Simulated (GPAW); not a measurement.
Computed results, one entry a study.

### A 7-layer slab of Li(110) in an electric field

The cell holds 7 atoms: 7 Li. Its edges and angles: a = 3.022 Å, b = 3.022 Å, c = 30.807 Å, α = 90.0°, β = 90.0°, γ = 70.5°. Vacuum lies along c.

| Property | Result |
| --- | --- |
| method | GPAW, PAW setups; slab in vacuum (and 2 further levels or steps) |
| program | GPAW 26.7.0 |
| settings of one run | mode pw, cutoff 400 eV, PBE, k mesh (11, 11), fermi-dirac smearing, smearing width 0.1 eV, nbands 300, dipole on, probe 5.8 Å |
| cost | 10 runs, 10 min in all on 1 thread of Intel Xeon Platinum 8488C (Sapphire Rapids), shared host (the runs of this entry) |
| notes | The in-plane lattice was kept as typed, which isn’t the functional’s own and leaves some strain; spin-orbit coupling and temperature are left out. |
| work function, upper and lower face | 3.185 and 3.240 eV |
| dipole along the normal | 0.00274 e Å |
| induced dipole per field | 0.907 e Å per V/Å |
| out-of-plane polarisability per area, α/(ε0 A) | 19.1 Å |

The field induces 0.907 e Å per V/Å, a polarisable thickness α/(ε0 A) of 19.1 Å beside 14.7 Å between the outermost nuclei. A perfect conductor would give the distance between its two image planes; a dielectric of thickness t gives t(1 - 1/ε). The two faces differ by 0.054 eV, the step that the slab's dipole makes (e p/(ε0 A) gives 0.058 eV), so the dipole layer is needed. The lowest atoms were held at bulk positions, which alone makes the faces unlike.

[Hosts, paths, dates, database ids (printed as entryN), source tags and the programs' standing remarks are cut or masked in the printed files.]
